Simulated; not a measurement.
# Si2MoN4 (MoSi2N4-type monolayer): the gap up the ladder of methods, part 2 of 2

Wanted: a ladder of band gaps for Si2MoN4 (MoSi2N4-type monolayer), cheapest first.

Density functionals, hybrids and G0W0, plane waves, PAW. Known limits of the many-body steps: not at the basis limit; coarse mesh for a sheet; no spin-orbit coupling.

So far. Step 5 (HSE06 on the 9×9×1 mesh): The gap stands +0.56 eV against PBEsol. Step 6 (PBE0 on the 9×9×1 mesh): The gap stands +1.23 eV against PBEsol.

In doubt: masses and optical values from hybrid runs of this build are listed as unsure (step 8), which bears on the screening that GW takes from such a start.

## Step 7: G0W0@PBEsol, 9×9×1 mesh, 702 empty bands, screening to 110 eV

G0W0 replaces the xc potential by the self-energy, built once from these orbitals. Only a window of levels is corrected, while the sums run over the empty bands that the input names.

This step: G0W0 on PBEsol, plane waves, PAW.

Input file input.yaml:

```yaml
crystal:
  lattice:
    - [2.8898995582, 0.0, 0.0]
    - [-1.4449497791, 2.5027264318, 0.0]
    - [0.0, 0.0, 37.1]
  atoms:
    - { symbol: Mo, position: [0.0, 0.0, 0.5] }
    - { symbol: "N", position: [0.3333333333, 0.6666666667, 0.5332982287] }
    - { symbol: "N", position: [0.3333333333, 0.6666666667, 0.4667017713] }
    - { symbol: Si, position: [0.3333333333, 0.6666666667, 0.5802011075] }
    - { symbol: Si, position: [0.3333333333, 0.6666666667, 0.4197988925] }
    - { symbol: "N", position: [0.6666666667, 0.3333333333, 0.5939103712] }
    - { symbol: "N", position: [0.6666666667, 0.3333333333, 0.4060896288] }
  periodic: [true, true, false]
kpoints:
  mp_grid: { grid: [9, 9, 1] }
hamiltonian:
  xc: pbesol
scf:
  occupations: { method: fixed }
  convergence: { dr2_threshold: 1.0e-10 }
gw:
  n_empty_bands: 702
  ecut_chi: 110.0
  qp_bands: [v2, c2]
  qp_kpoints: band_edges
  screening: { model: contour_deformation }
```

Run with:

```console
> dft run input.yaml --threads 3 --pin off --max-ram 92160MiB --backend cuda --events-out ev --progress --plain --runs-dir out --devices 1 --max-vram 13GiB
```

Numbers of over 12 decimals in the logs are rounded to 6 here.

Output:

```text
GPUs: using 1 of 1 available (devices: 1).
[...]
GPU FFT provider: cuFFT
GPU libraries: cuBLAS 13.8.2, cuFFT 12.4.0, cuSOLVER 12.3.4
Crystal: 7 atoms, lattice volume = 268.330 Å³
Basis set: ecut = 420 eV, 5259 PW (Γ)
Bands: 28, of which v1, the nominal top of the filled ones, is band 21 counted from 1 (20 counted from 0)
Symmetry: 12 space group operations
[...]
k-points: 12 of 81 (time reversal used)
[...]
1    23     -2.6021   -15.2737    -4.1829   -20.3219  0.7468    -1.7205    -1.7368  root
[...]
11    20     -7.6672   -20.9708     3.0152   -17.2084  0.7530    -8.4265    -8.4144  root
    11    21     -5.7561   -20.7890     0.7318   -20.0124  0.7569    -5.8009    -5.8009  root
    11    22     -3.6563   -17.2374    -3.4619   -21.5390  0.7507    -2.8047    -2.8166  root
    11    23     -1.2558   -15.9516    -5.3571   -22.2124  0.7244    -0.3240    -0.3521  root
[key lines of the parts left out:]
SCF converged after 12 iterations
Free energy (F): -7661.895917 eV
Fermi energy:    -5.384465 eV
```

Run time: 2.6 min. Hardware: 1 × NVIDIA H100 80GB HBM3 (shared by 6 runs) with 3 threads of AMD EPYC 7R13 (Zen 3), shared host; peak memory 3.1 GiB.

Numbers from this step:

```yaml
bands_summed: 723
plane_waves_in_the_screening_matrix: 765
g0w0_gap_on_the_mesh: 2.654 eV
k_of_the_valence_top: 0, 0, 0
k_of_the_conduction_bottom: 0.3333, 0.3333, 0
starting_gap_on_the_mesh: 1.728 eV
least_direct_g0w0_gap_on_the_computed_points: 2.984 eV
```

The gap on the mesh goes from 1.73 eV to 2.65 eV, a correction of +0.93 eV. Between the two edge states, bare exchange in place of the xc potential would open the gap by 5.30 eV, and correlation takes back 4.37 eV.

## Step 8: G0W0@HSE06, 9×9×1 mesh, 326 empty bands, screening to 66 eV

One-shot GW remembers its start. Another functional's orbitals and levels show by how much. Bands and cutoff are not those of the step before, so part of the change comes from them.

This step: G0W0 on HSE06, plane waves, PAW.

Edit input.yaml of step 7 so:

```diff
@@ -17,9 +17,8 @@
 hamiltonian:
-  xc: pbesol
+  xc: hse06
 scf:
   occupations: { method: fixed }
-  convergence: { dr2_threshold: 1.0e-10 }
 gw:
-  n_empty_bands: 702
-  ecut_chi: 110.0
+  n_empty_bands: 326
+  ecut_chi: 66.0
   qp_bands: [v2, c2]
```

Output:

```text
GPUs: using 1 of 1 available (devices: 1).
[...]
GPU FFT provider: cuFFT
GPU libraries: cuBLAS 13.8.2, cuFFT 12.4.0, cuSOLVER 12.3.4
Crystal: 7 atoms, lattice volume = 268.330 Å³
Basis set: ecut = 420 eV, 5259 PW (Γ)
Bands: 28, of which v1, the nominal top of the filled ones, is band 21 counted from 1 (20 counted from 0)
Symmetry: 12 space group operations
[...]
k-points: 12 of 81 (time reversal used)
[...]
1    22     -2.3496   -14.3169    -3.6652   -18.8112  0.7860    -1.5100    -1.5205  root
     1    23     -2.2211   -15.1034    -3.7381   -19.7042  0.7780    -1.3463    -1.3584  root
[...]
11    20     -8.5724   -21.1018     3.0418   -18.1044  0.7880    -8.5281    -8.5281  root
    11    21     -6.1970   -20.5701     0.8410   -20.1081  0.7882    -5.8192    -5.8179  root
    11    22     -3.6141   -17.2882    -2.9286   -21.1492  0.7832    -2.6712    -2.6818  root
    11    23     -0.7213   -15.8316    -4.8305   -21.3854  0.7567     0.0155     0.0019  root
[key lines of the parts left out:]
Free energy (F): -7772.896467 eV
Fermi energy:    -5.900450 eV
```

Run time: 1.9 min. Hardware: 1 × NVIDIA H100 80GB HBM3 (shared by 6 runs) with 3 threads; peak memory 2.5 GiB.

Numbers from this step:

```
bands summed                                 : 347
plane waves in the screening matrix          : 283
G0W0 gap on the mesh                         : 2.834 eV
k of the valence top                         : 0, 0, 0
k of the conduction bottom                   : 0.3333, 0.3333, 0
starting gap on the mesh                     : 2.286 eV
least direct G0W0 gap on the computed points : 3.136 eV
```

Against the run with 9×9×1 mesh, 702 empty bands, screening to 110 eV on PBEsol, the gap moves by +0.18 eV, while the start moved by +0.56 eV.

## Step 9: Gap and cost by level

Times are wall times on 1 × NVIDIA H100 80GB HBM3 (shared by 6 runs) with 3 threads of AMD EPYC 7R13 (Zen 3), shared host, good to a factor of about two. G0W0 rows are gaps on the mesh, lowered by the amount that the mesh misses the start's edges, a rough step that assumes the same correction there, and left as they are where G0W0 moved an edge. Each GW time includes its own self-consistent start, and the row with a band path holds that path's cost.

```
      level   mesh  empty bands, cutoff  gap (eV)  least direct gap (eV)     time
     PBEsol  9×9×1                    -      1.73                   2.10     11 s
 PBEsol+SOC  9×9×1                    -      1.73                   2.03    9.7 s
     r2SCAN  9×9×1                    -      1.82                   2.23    7.3 s
      HSE06  9×9×1                    -      2.29                   2.58     35 s
       PBE0  9×9×1                    -      2.96                   3.23     35 s
G0W0@PBEsol  9×9×1          702, 110 eV      2.65                      -  2.6 min
 G0W0@HSE06  9×9×1           326, 66 eV      2.83                      -  1.9 min
```

## Step 10: Results

- PBEsol: 1.73 eV
- PBEsol+SOC: 1.73 eV
- r2SCAN: 1.82 eV
- HSE06: 2.29 eV
- PBE0: 2.96 eV
- G0W0@PBEsol: 2.65 eV (723 bands)
- G0W0@HSE06: 2.83 eV (347 bands)
- how G0W0 is read: gap on the mesh, lowered by the amount that the mesh misses the start's edges, a rough step that assumes the same correction there
- known limits: not at the basis limit; coarse mesh for a sheet; no spin-orbit coupling

In words: No functional comes within 0.25 eV of G0W0@PBEsol. Of the functionals, PBE0 lies nearest G0W0@PBEsol (+0.31 eV), at 0.22 times its time. The G0W0 values span 0.18 eV over their starting points, which themselves span 0.56 eV; the highest and lowest are at different counts of bands, so the spread is not like for like. PBE0 lies 0.67 eV above HSE06, from the long-range exchange that HSE06 screens away. Spin-orbit coupling changes the PBEsol gap by −0.003 eV; only rows marked SOC hold it. The G0W0 rows differ in bands and cutoff, so their differences hold a basis part of either sign. Bands and cutoff are finite, so the gap is not at the basis limit. The miss can reach some tenths of an eV and take either sign; the mesh is an error of its own. The mesh in the plane is coarse for a sheet; gap and any exciton binding can still move on denser ones.

[Paths, hosts, dates, memory and timing lines, banners, echoed tables and standing remarks are left out of the program output.]

[Logs are printed without paths, hosts, clocks, repeated set-up lines and the standing remarks that a program may print on its own settings, such as how far it seeks lower states.]

[Runs of the session that timed out or met a known fault of the program may be left out.]

[Cells called generated may have been cut or substituted from an entry of the Crystallography Open Database or the Materials Project.]

[Hosts, paths, dates, database ids (printed as entryN), source tags and the programs' standing remarks are cut or masked in the printed files.]
